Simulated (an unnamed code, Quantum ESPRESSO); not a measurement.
# 1T-NiO2, 1 layer: biaxial strain by an ASE script, part 2 of 2

Aim: band edges, gap and stiffness of 1T-NiO2, 1 layer under biaxial strain.

Quantum ESPRESSO 7.5; plane-wave DFT, PBE, GBRV ultrasoft pseudopotentials; geometry by the unnamed code with PAW datasets.

So far: Set-up; Relaxation with the unnamed code.

## Step 3: Running the series

Under ESM bc1 levels count from the vacuum, or from the mean of the two vacuum levels where the sheet has a dipole, so band edges at unlike strains can be compared.

Level of this step: plane-wave DFT, PBE, GBRV ultrasoft pseudopotentials (Quantum ESPRESSO 7.5).

Input file run.py:

```python
import json
import numpy as np
from ase import Atoms
from ase.calculators.espresso import Espresso, EspressoProfile

profile = EspressoProfile(command='mpirun -n 2 pw.x -nk 2', pseudo_dir='../pseudo')
pseudopotentials = {'Ni': 'ni_pbe_v1.4.uspp.F.UPF', 'O': 'o_pbe_v1.2.uspp.F.UPF'}
system = {'ecutwfc': 40, 'ecutrho': 200, 'occupations': 'smearing', 'smearing': 'fd', 'degauss': 0.002}


def calculator(name, kpts, **extra):
    data = dict(control=dict(tprnfor=True, verbosity='high', disk_io='none'),
                system=system | extra,
                electrons=dict(conv_thr=1e-09, mixing_beta=0.4, mixing_mode='plain',
                               electron_maxstep=100))
    return Espresso(profile=profile, directory=name, pseudopotentials=pseudopotentials, kpts=kpts, input_data=data)


def centre(atoms):
    z = atoms.positions[:, 2]
    atoms.positions[:, 2] -= (z.max() + z.min()) / 2  # ESM wants the slab about z = 0
    return atoms

sheet = Atoms(
    ['O', 'Ni', 'O'],
    scaled_positions=[
        [0.6666666667, 0.3333333333, 0.4445436349],
        [0.0000000000, 0.0000000000, 0.5000000845],
        [0.3333333333, 0.6666666667, 0.5554562806]],
    cell=[
        [2.820429355840, 0.000000000000, 0.000000000000],
        [-1.410214677920, 2.442563471737, 0.000000000000],
        [0.000000000000, 0.000000000000, 16.989819200100]],
    pbc=True)

rows = []
for strain in [-0.03, -0.015, 0.0, 0.015, 0.03]:
    atoms = sheet.copy()
    atoms.set_cell(sheet.cell.array * [[1 + strain], [1 + strain], [1]], scale_atoms=True)
    atoms = centre(atoms)
    atoms.calc = calculator(f's{strain:+.3f}', (18, 18, 1), assume_isolated='esm', esm_bc='bc1', nbnd=19)
    energy = atoms.get_potential_energy()
    levels = np.array([atoms.calc.get_eigenvalues(kpt=i) for i in range(len(atoms.calc.get_ibz_k_points()))])
    top, bottom = levels[:, 14].max(), levels[:, 15].min()
    direct = (levels[:, 15] - levels[:, 14]).min()
    rows.append([strain, energy, top, bottom, direct])
    print(f'strain {strain:+.3f}: E = {energy:.5f} eV, valence top {top:.3f}, conduction bottom {bottom:.3f}, '
          f'gap {bottom - top:.3f}, least direct gap {direct:.3f} eV')

x, energy, top, bottom, direct = np.array(rows).T
area = np.linalg.norm(np.cross(*sheet.cell[:2]))
stiffness = np.polyfit(x, energy, 2)[0] / area * 16.0218  # C11 + C12, heights clamped
print(f'valence and conduction edges move by {np.polyfit(x, top, 1)[0]:.2f} and {np.polyfit(x, bottom, 1)[0]:.2f} eV per unit biaxial strain')
print(f'C11 + C12 with clamped heights: {stiffness:.1f} N/m')
json.dump(dict(rows=rows, stiffness=stiffness), open('result.json', 'w'))
```

Started as:

```bash
$ OMP_NUM_THREADS=1 python run.py
```

Output:

```text
strain -0.030: E = -5547.46483 eV, valence top -8.117, conduction bottom -6.625, gap 1.492, least direct gap 1.674 eV
strain -0.015: E = -5547.54883 eV, valence top -8.123, conduction bottom -6.724, gap 1.399, least direct gap 1.596 eV
strain +0.000: E = -5547.57904 eV, valence top -8.128, conduction bottom -6.817, gap 1.311, least direct gap 1.523 eV
strain +0.015: E = -5547.56126 eV, valence top -8.134, conduction bottom -6.903, gap 1.231, least direct gap 1.454 eV
strain +0.030: E = -5547.50180 eV, valence top -8.139, conduction bottom -6.982, gap 1.157, least direct gap 1.388 eV
valence and conduction edges move by -0.37 and -5.96 eV per unit biaxial strain
C11 + C12 with clamped heights: 247.3 N/m
```

The input that ASE wrote for the first run, and its log:

```
&CONTROL
   verbosity        = 'high'
   tprnfor          = .true.
   disk_io          = 'none'
   pseudo_dir       = '../pseudo'
/
&SYSTEM
   nbnd             = 19
   ecutwfc          = 40
   ecutrho          = 200
   occupations      = 'smearing'
   degauss          = 0.002
   smearing         = 'fd'
   assume_isolated  = 'esm'
   esm_bc           = 'bc1'
   ntyp             = 2
   nat              = 3
   ibrav            = 0
/
&ELECTRONS
   electron_maxstep = 100
   conv_thr         = 1e-09
   mixing_mode      = 'plain'
   mixing_beta      = 0.4
/
&IONS
/
&CELL
/
&FCP
/
&RISM
/
ATOMIC_SPECIES
O 15.999 o_pbe_v1.2.uspp.F.UPF
Ni 58.6934 ni_pbe_v1.4.uspp.F.UPF

K_POINTS automatic
18 18 1  0 0 0

CELL_PARAMETERS angstrom
2.73581647516480 0.00000000000000 0.00000000000000
-1.36790823758240 2.36928656758489 0.00000000000000
0.00000000000000 0.00000000000000 16.98981920010000

ATOMIC_POSITIONS angstrom
O 1.3679082377 0.7897621891 -0.9421928987  
Ni 0.0000000000 0.0000000000 0.0000021535  
O -0.0000000001 1.5795243785 0.9421928987
```

```text
Program PWSCF v.7.5 starts
[citation notice left out]

     Parallel version (MPI & OpenMP), running on       2 processor cores
     Number of MPI processes:                 2
     Threads/MPI process:                     1

     MPI processes distributed on     1 nodes
[... 1 line left out ...]

Warning: card &CELL ignored
Warning: card &FCP ignored
Warning: card &RISM ignored

     Current dimensions of program PWSCF are:
     Max number of different atomic species (ntypx) = 10
     Max number of k-points (npk) =  40000
     Max angular momentum in pseudopotentials (lmaxx) =  4
     Message from routine setup:
     using ibrav=0 with symmetry is DISCOURAGED, use correct ibrav instead

     K-points division:     npool     =       2
     Subspace diagonalization in iterative solution of the eigenvalue problem:
     a serial algorithm will be used

     G-vector sticks info
     --------------------
     sticks:   dense  smooth     PW     G-vecs:    dense   smooth      PW
     Sum         367     301     91                35527    25449    4519

     Using Slab Decomposition

     bravais-lattice index     =            0
     lattice parameter (alat)  =       5.1699  a.u.
     unit-cell volume          =     743.1730 (a.u.)^3
     number of atoms/cell      =            3
     number of atomic types    =            2
     number of electrons       =        30.00
     number of Kohn-Sham states=           19
     kinetic-energy cutoff     =      40.0000  Ry
     charge density cutoff     =     200.0000  Ry
     scf convergence threshold =      1.0E-09
     mixing beta               =       0.4000
     number of iterations used =            8  plain     mixing
     Exchange-correlation=  SLA  PW   PBX  PBC
                           (   1   4   3   4   0   0   0)

     Effective Screening Medium Method
     =================================
     Boundary Conditions: Vacuum-Slab-Vacuum
     total charge in unit cell        =   0.0000
     grid points for fit at edges     =        4

[... 10 lines left out ...]
     PseudoPot. # 1 for O  read from file:
     ../pseudo/o_pbe_v1.2.uspp.F.UPF
     Pseudo is Ultrasoft + core correction, Zval =  6.0
     Generated by new atomic code, or converted to UPF format
     Using radial grid of  737 points,  5 beta functions with:
                l(1) =   0
                l(2) =   0
                l(3) =   1
                l(4) =   1
                l(5) =   2
     Q(r) pseudized with  8 coefficients,  rinner =    0.900   0.900   0.900
                                                       0.900   0.900

     PseudoPot. # 2 for Ni read from file:
     ../pseudo/ni_pbe_v1.4.uspp.F.UPF
     Pseudo is Ultrasoft + core correction, Zval = 18.0
     Generated by new atomic code, or converted to UPF format
     Using radial grid of  865 points,  6 beta functions with:
                l(1) =   0
                l(2) =   0
[... 271 lines left out ...]

     Check: negative core charge=   -0.000006

     Initial potential from superposition of free atoms

     starting charge      28.0000, renormalised to      30.0000

     negative rho (up, down):  1.026E-03 0.000E+00
     Starting wfcs are   21 randomized atomic wfcs

     Self-consistent Calculation

     iteration #  1     ecut=    40.00 Ry     beta= 0.40
     Davidson diagonalization with overlap

[... 1 line left out ...]
------------------
     c_bands:  1 eigenvalues not converged
     c_bands:  1 eigenvalues not converged
     c_bands:  3 eigenvalues not converged
     ethr =  1.00E-02,  avg # of iterations = 15.7

     negative rho (up, down):  6.943E-06 0.000E+00

     total energy              =    -389.67310656 Ry
     estimated scf accuracy    <      37.65897425 Ry

     iteration #  2     ecut=    40.00 Ry     beta= 0.40
[... 1 line left out ...]

[... 1 line left out ...]
------------------
[... 1 line left out ...]

     negative rho (up, down):  2.287E-05 0.000E+00

[... 1 line left out ...]

     total energy              =    -407.02588114 Ry
     estimated scf accuracy    <      33.64127183 Ry

[... 448 lines left out ...]
     iteration # 28     ecut=    40.00 Ry     beta= 0.40
[... 1 line left out ...]

[... 1 line left out ...]
------------------
[... 1 line left out ...]

     negative rho (up, down):  1.859E-03 0.000E+00

[... 1 line left out ...]

     total energy              =    -407.73118025 Ry
     estimated scf accuracy    <          3.5E-09 Ry

     iteration # 29     ecut=    40.00 Ry     beta= 0.40
[... 1 line left out ...]

[... 1 line left out ...]
------------------
[... 1 line left out ...]

     negative rho (up, down):  1.860E-03 0.000E+00

[... 1 line left out ...]

     End of self-consistent calculation

          k = 0.0000 0.0000 0.0000 (  3161 PWs)   bands (ev):

  -112.3344 -72.7546 -72.7546 -72.5204 -27.8851 -25.3849 -13.7359 -13.6905
   -13.6905 -10.2100 -10.2100  -9.4762  -9.0109  -9.0109  -8.2120  -5.4579
    -5.4579  -0.9936  -0.5717

     occupation numbers
     1.0000   1.0000   1.0000   1.0000   1.0000   1.0000   1.0000   1.0000
     1.0000   1.0000   1.0000   1.0000   1.0000   1.0000   1.0000   0.0000
     0.0000   0.0000   0.0000

[... 288 lines left out ...]

     the Fermi energy is    -7.2009 ev

!    total energy              =    -407.73118025 Ry
     estimated scf accuracy    <          4.2E-10 Ry
     smearing contrib. (-TS)   =      -0.00000000 Ry
     internal energy E=F+TS    =    -407.73118025 Ry

     The total energy is F=E-TS. E is the sum of th
```

Numbers from this step:

- biaxial stiffness: 247.3 N/m

Band edge from the vacuum level against biaxial strain:

```csv
biaxial strain (%),valence top (eV),conduction bottom (eV)
-3.00,-8.12,-6.62
-1.50,-8.12,-6.72
0.00,-8.13,-6.82
1.50,-8.13,-6.90
3.00,-8.14,-6.98
```

Gap against biaxial strain:

```csv
biaxial strain (%),on the mesh (eV),least direct (eV)
-3.00,1.49,1.67
-1.50,1.40,1.60
0.00,1.31,1.52
1.50,1.23,1.45
3.00,1.16,1.39
```

Energy over the lowest against biaxial strain:

```
biaxial strain (%)  energy over the lowest (meV)
             -3.00                           114
             -1.50                          30.2
              0.00                             0
              1.50                          17.8
              3.00                          77.2
```

## Step 4: The script: vdW-DF-cx, GBRV ultrasoft

Level of this step: plane-wave DFT, vdW-DF-cx, GBRV ultrasoft pseudopotentials made under PBE (Quantum ESPRESSO 7.5). input_dft overrides the functional of the files.

run.py, as its differences from the input of step 3:

```diff
@@ -7,3 +7,3 @@
 pseudopotentials = {'Ni': 'ni_pbe_v1.4.uspp.F.UPF', 'O': 'o_pbe_v1.2.uspp.F.UPF'}
-system = {'ecutwfc': 40, 'ecutrho': 200, 'occupations': 'smearing', 'smearing': 'fd', 'degauss': 0.002}
+system = {'ecutwfc': 40, 'ecutrho': 200, 'input_dft': 'vdw-df-cx', 'occupations': 'smearing', 'smearing': 'fd', 'degauss': 0.002}
```

Started as:

```bash
$ OMP_NUM_THREADS=1 python run.py
```

Output:

```text
strain -0.030: E = -5543.64811 eV, valence top -8.227, conduction bottom -6.739, gap 1.488, least direct gap 1.670 eV
strain -0.015: E = -5543.69132 eV, valence top -8.231, conduction bottom -6.836, gap 1.395, least direct gap 1.593 eV
strain +0.000: E = -5543.68196 eV, valence top -8.235, conduction bottom -6.927, gap 1.308, least direct gap 1.520 eV
strain +0.015: E = -5543.62586 eV, valence top -8.239, conduction bottom -7.011, gap 1.228, least direct gap 1.451 eV
strain +0.030: E = -5543.52955 eV, valence top -8.243, conduction bottom -7.088, gap 1.154, least direct gap 1.386 eV
valence and conduction edges move by -0.27 and -5.83 eV per unit biaxial strain
C11 + C12 with clamped heights: 240.5 N/m
```

Read from the output:

```
biaxial stiffness : 240.5 N/m
```

The band edge from the vacuum level by biaxial strain:

```csv
biaxial strain (%),valence top (eV),conduction bottom (eV)
-3.00,-8.23,-6.74
-1.50,-8.23,-6.84
0.00,-8.23,-6.93
1.50,-8.24,-7.01
3.00,-8.24,-7.09
```

The gap by biaxial strain:

```csv
biaxial strain (%),on the mesh (eV),least direct (eV)
-3.00,1.49,1.67
-1.50,1.40,1.59
0.00,1.31,1.52
1.50,1.23,1.45
3.00,1.15,1.39
```

The energy over the lowest by biaxial strain:

| biaxial strain (%) | energy over the lowest (meV) |
| --- | --- |
| -3.00 | 43.2 |
| -1.50 | 0 |
| 0.00 | 9.36 |
| 1.50 | 65.5 |
| 3.00 | 162 |

## Step 5: Worked from the printed numbers

Under equal strain ε in the plane, E = A (C11 + C12) ε². From the points at ±1.5 %: d²E/dε² = (30.22 + 17.78 − 2 × 0.00) meV / 0.015² = 213 eV, and 213/(2 × 6.889 Å²) × 16.02 = 248 N/m.

## Step 6: Summary of results

```yaml
c11_c12_heights_clamped_pbe_gbrv_ultrasoft: 247 N/m
gap_on_the_mesh_at_zero_strain_pbe_gbrv_ultrasoft: 1.31 eV
valence_top_below_the_vacuum_at_zero_strain_pbe_gbrv_ultrasoft: 8.13 eV
shift_of_the_valence_top_per_unit_biaxial_strain_pbe_gbrv_ultrasoft: -0.4 eV
shift_of_the_conduction_bottom_per_unit_biaxial_strain_pbe_gbrv_ultrasoft: -6.0 eV
c11_c12_heights_clamped_vdw_df_cx_gbrv_ultrasoft_made_under_pbe: 241 N/m
gap_on_the_mesh_at_zero_strain_vdw_df_cx_gbrv_ultrasoft_made_under_pbe: 1.31 eV
valence_top_below_the_vacuum_at_zero_strain_vdw_df_cx_gbrv_ultrasoft_made_under_pbe: 8.23 eV
shift_of_the_valence_top_per_unit_biaxial_strain_vdw_df_cx_gbrv_ultrasoft_made_under_pbe: -0.3 eV
shift_of_the_conduction_bottom_per_unit_biaxial_strain_vdw_df_cx_gbrv_ultrasoft_made_under_pbe: -5.8 eV
```

In words: The sheet's biaxial stiffness comes to 247 N/m and its gap at zero strain to 1.31 eV (PBE, GBRV ultrasoft). From −3 % to +3 % the gap on the mesh goes from 1.49 to 1.16 eV; it is indirect at every strain. Heights are clamped under strain, which makes a sheet with several atomic planes too stiff. Zero strain is the PBE cell; under vdW-DF-cx the energy is lowest near -1.0 %, so its stiffness is taken away from its own minimum. Semilocal gaps are too small.

[Logs are printed without paths, hosts, clocks, repeated set-up lines and the standing remarks that a program may print on its own settings, such as how far it seeks lower states.]

[Hosts, paths, dates, database ids (printed as entryN), source tags and the programs' standing remarks are cut or masked in the printed files.]

[Maps of the electrostatic potential energy from the unnamed code leave out the sawtooth potential of an applied field or a dipole correction, so their vacuum need not be flat; planar profiles and work functions include it.]
